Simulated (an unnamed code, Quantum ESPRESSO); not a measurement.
# STM maps of silicene, 1 layer, part 3 of 3

What would a tunnelling microscope show on silicene, 1 layer at either bias?

Quantum ESPRESSO 7.5; plane-wave DFT, LDA, GBRV ultrasoft pseudopotentials; geometry and cross-check by the unnamed code with PAW datasets.

So far. Step 4 (Potential by pp.x): The vacuum is flat to 0.1 meV/Å, so its level is well defined. Inside the slab the curve depends on the local part of the pseudopotentials; only the vacuum level has a meaning of its own.

## 10. The same in the unnamed code

A second code with its own PAW datasets, on the same atoms.

Level of this step: plane-wave DFT, PBE, unnamed-code PAW (unnamed code).

File input.yaml:

```yaml
crystal:
  lattice:
    - [3.87, 0.0, 0.0]
    - [-1.935, 3.3515183126, 0.0]
    - [0.0, 0.0, 16.45]
  atoms:
    - { symbol: Si, position: [0.6666666667, 0.3333333333, 0.4863221884] }
    - { symbol: Si, position: [0.3333333333, 0.6666666667, 0.5136778116] }
kpoints:
  mp_grid: { grid: [18, 18, 1] }
hamiltonian:
  xc: pbe
scf:
  occupations: { method: fermi_dirac, width: 0.05 }
  convergence: { dr2_threshold: 1.0e-08 }
output:
  band_densities:
    - { e_range: [-1.0, 0.0] }
    - { e_range: [0.0, 1.0] }
    - { e_range: [-0.3, 0.0] }
    - { e_range: [0.0, 2.2] }
  write_potential: true
  write_density: true
  volumetric_format: npy
```

Run with:

```sh
$ dft run input.yaml --threads 2 --pin off --max-ram 4096MiB --backend cpu --events-out ev --progress --plain --runs-dir out
```

The job ended after 1 s (2 threads of AMD EPYC 9R45, shared host; peak memory 0.48 GiB; 1.9 s of CPU time).

This step gave:

* free energy: -1270.3414 eV
* energy at zero smearing: -1270.3410 eV
* smearing term TS: 9.03e-4 eV
* Fermi energy: -2.512 eV
* corrugation, -1 to 0 eV, current set at 3.5 Å: 1.142 Å
* decay constant κ of the states from -1 to 0 eV (the density falls as exp(−2κz)): 1.465 Å⁻¹
* apparent barrier height (κ/0.512)², -1 to 0 eV: 8.176 eV
* corrugation, 0 to 1 eV, current set at 2.5 Å: 0.6851 Å
* corrugation, 0 to 1 eV, current set at 3.5 Å: 0.6268 Å
* decay constant κ of the states from 0 to 1 eV (the density falls as exp(−2κz)): 1.377 Å⁻¹
* apparent barrier height (κ/0.512)², 0 to 1 eV: 7.220 eV
* decay constant κ of the states from -0.3 to 0 eV (the density falls as exp(−2κz)): 1.485 Å⁻¹
* apparent barrier height (κ/0.512)², -0.3 to 0 eV: 8.402 eV
* corrugation, 0 to 2.2 eV, current set at 2.5 Å: 0.6852 Å

Tip height over the top atom over a1 and a2. Window -1 to 0 eV about the Fermi level; constant current, set by the mean density at 3.5 Å.

Values in Å, 12 rows by 16 columns, each cell a mean:
```
2.81 3.01 3.21 3.37 3.48 3.56 3.61 3.63 3.62 3.59 3.53 3.44 3.32 3.14 2.94 2.76
3.11 3.26 3.40 3.51 3.59 3.64 3.67 3.67 3.65 3.61 3.54 3.44 3.31 3.16 3.03 3.00
3.34 3.44 3.54 3.62 3.67 3.70 3.71 3.70 3.67 3.62 3.54 3.44 3.34 3.23 3.20 3.23
3.48 3.56 3.62 3.68 3.71 3.73 3.72 3.70 3.66 3.61 3.53 3.45 3.38 3.33 3.34 3.39
3.56 3.62 3.67 3.70 3.72 3.72 3.71 3.68 3.64 3.58 3.52 3.46 3.43 3.42 3.45 3.50
3.60 3.63 3.66 3.68 3.69 3.68 3.66 3.63 3.59 3.55 3.51 3.48 3.47 3.48 3.51 3.55
3.58 3.60 3.62 3.63 3.63 3.62 3.60 3.57 3.55 3.52 3.50 3.49 3.49 3.50 3.53 3.55
3.52 3.53 3.53 3.53 3.53 3.52 3.52 3.51 3.50 3.50 3.49 3.49 3.50 3.50 3.50 3.51
3.40 3.39 3.38 3.39 3.40 3.42 3.44 3.46 3.48 3.49 3.49 3.49 3.48 3.46 3.44 3.41
3.21 3.18 3.19 3.24 3.29 3.35 3.41 3.46 3.49 3.50 3.50 3.48 3.44 3.39 3.33 3.26
2.93 2.92 3.01 3.15 3.27 3.37 3.45 3.50 3.52 3.53 3.51 3.46 3.39 3.29 3.17 3.04
2.66 2.80 3.01 3.21 3.35 3.45 3.52 3.56 3.57 3.56 3.52 3.45 3.35 3.20 3.01 2.79
```
Columns: a1 from 0 to 0.963; rows upwards: a2 from 0 to 0.963.

Tip height over the top atom over a1 and a2. Window 0 to 1 eV about the Fermi level; constant current, set by the mean density at 2.5 Å.

Ten even steps from '_' (2.13 Å) to '@' (2.82 Å):
```
______..::--====++++**************++++====--::..______
____..::--==++++****############****++++==--::..______
....::--==++****####%%%%%%%%%%####****++==--::....____
..::--==++****##%%%%%%%%%%%%%%%%##****++==--::....__..
::--==++****##%%%%%%@@@@@@%%%%%%##****++==--::........
--==++****##%%%%@@@@@@@@@@@@%%%%##****++==--::......::
--==++**##%%%%@@@@@@@@@@@@@@%%%%##**++==--::::....::::
==++**##%%%%@@@@@@@@@@@@@@@@%%%%##**++==--::......::--
==++**##%%%%@@@@@@@@@@@@@@%%%%##**++==----::....::----
++**##%%%%@@@@@@@@@@@@@@@@%%%%##**++==--::::..::::--==
++**##%%%%@@@@@@@@@@@@@@%%%%##**++==--::::....::::--==
++**##%%%%@@@@@@@@@@@@%%%%##**++++==--::::..::::--==++
****##%%%%%%@@@@@@%%%%%%##****++==--::::....::::--==++
****##%%%%%%%%%%%%%%%%##****++==--::::......::::--==++
++**####%%%%%%%%%%####**++++==--::::........::::--==++
++****############****++++==--::::..........::::--==++
++++**************++++====--::::............::::--====
==++++********++++====----::::..............::::----==
====++++++++++====----::::::................::::::----
--============------::::::..................::::::----
--------------::::::::........................::::::::
::::::::::::::::........::::::::::::::::::........::::
....................::::::::::::::::::::::::..........
..____............::::::--------------::::::..........
__________....::::------============------::::....____
________....::::----====++++++++++====----::::....____
______....::----====++++++****++++++====----::....____
```
Columns: a1 from 0 to 0.963; rows upwards: a2 from 0 to 0.963.

## 11. SCF with pw.x, with nosym = True

A sensitivity test on the input.

Level of this step: plane-wave DFT, LDA, GBRV ultrasoft pseudopotentials (Quantum ESPRESSO 7.5).

File scf.w0.in:

```
&control
  prefix = 'scf.w0'
  outdir = './out'
  pseudo_dir = './pseudo'
  calculation = 'scf'
  tprnfor = .true.
/
&system
  ibrav = 0
  nat = 2
  ntyp = 1
  ecutwfc = 40
  ecutrho = 200
  occupations = 'smearing'
  smearing = 'gaussian'
  degauss = 0.01
  nosym = .true.
/
&electrons
  conv_thr = 1e-07
  mixing_beta = 0.4
  electron_maxstep = 120
  mixing_mode = 'local-TF'
/
ATOMIC_SPECIES
  Si  28.0850  si_lda_v1.uspp.F.UPF
CELL_PARAMETERS angstrom
  3.86999999997357 0.00000000000000 0.00000000000000
  -1.93499999998679 3.35151831262289 0.00000000000000
  0.00000000000000 0.00000000000000 16.45000000000000
ATOMIC_POSITIONS crystal
  Si  0.666666666667 0.333333333333 0.486322188400
  Si  0.333333333333 0.666666666667 0.513677811600
K_POINTS automatic
  12 12 1 0 0 0
```

Run with:

```sh
$ OMP_NUM_THREADS=1 mpirun -n 2 pw.x -nk 2 -in scf.w0.in > scf.w0.out
```

Beside the run it was changed from:

| quantity | this run | unchanged run | difference |
| --- | --- | --- | --- |
| free energy (eV) | -260.5327 | -260.5327 | 0 |
| SCF iterations | 10 | 10 |  |

The free energy moves by +0 meV an atom.

## 12. Ground state, with no degauss

One more run, with a changed input.

File scf.bad.in:

```
&control
  prefix = 'scf.bad'
  outdir = './out'
  pseudo_dir = './pseudo'
  calculation = 'scf'
  tprnfor = .true.
/
&system
  ibrav = 0
  nat = 2
  ntyp = 1
  ecutwfc = 40
  ecutrho = 200
  occupations = 'smearing'
  smearing = 'gaussian'
/
&electrons
  conv_thr = 1e-07
  mixing_beta = 0.4
  electron_maxstep = 60
  mixing_mode = 'local-TF'
/
ATOMIC_SPECIES
  Si  28.0850  si_lda_v1.uspp.F.UPF
CELL_PARAMETERS angstrom
  3.86999999997357 0.00000000000000 0.00000000000000
  -1.93499999998679 3.35151831262289 0.00000000000000
  0.00000000000000 0.00000000000000 16.45000000000000
ATOMIC_POSITIONS crystal
  Si  0.666666666667 0.333333333333 0.486322188400
  Si  0.333333333333 0.666666666667 0.513677811600
K_POINTS automatic
  12 12 1 0 0 0
```

Run with:

```sh
$ OMP_NUM_THREADS=1 mpirun -n 2 pw.x -nk 2 -in scf.bad.in > scf.bad.out
```

The program refused the input before any cycle.

The program's message: “Error in routine  set_occupations (1): smearing requires a value for gaussian broadening (degauss)”

The change that led to it: system.degauss left out.

The message: “set_occupations (1): smearing requires a value for gaussian broadening (degauss)”. Smearing needs a width: set degauss, in Ry.

## 13. What came out

```json
{"corrugation, -1 to 0 eV, current set at 3.5 Å": "1.08 Å", "corrugation, 0 to 1 eV, current set at 2.5 Å": "0.60 Å", "corrugation, 0 to 1 eV, current set at 3.5 Å": "0.65 Å", "corrugation, 0 to 2.2 eV, current set at 2.5 Å": "0.67 Å", "corrugation, 0 to 2.2 eV, current set at 3.5 Å": "0.80 Å", "work function": "4.79 eV"}
```

In words: The largest range of heights, 1.08 Å, belongs to the window -1 to 0 eV. For filled states (-1 to 0 eV) the brightest point lies 0.0 Å, in the plane, from a top Si atom, and the map's contrast (largest over least) is 29. For empty states (0 to 1 eV) the brightest point lies 0.0 Å, in the plane, from a top Si atom, and the map's contrast (largest over least) is 5.2. A free electron at the Fermi level would decay with κ = 0.512 √4.79 = 1.12 1/Å; the first window decays with 1.44 1/Å, as deeper states and momentum along the surface both add to κ. Corrugations from the two codes differ by at most 0.09 Å. The unnamed code ran under PBE. The images are Tersoff-Hamann maps for an s-wave tip at heights below those of a real microscope, with no tip-induced band bending.

[Logs are printed without paths, hosts, clocks, repeated set-up lines and the standing remarks that a program may print on its own settings, such as how far it seeks lower states.]

[Hosts, paths, dates, database ids (printed as entryN), source tags and the programs' standing remarks are cut or masked in the printed files.]

[Maps of the electrostatic potential energy from the unnamed code leave out the sawtooth potential of an applied field or a dipole correction, so their vacuum need not be flat; planar profiles and work functions include it.]
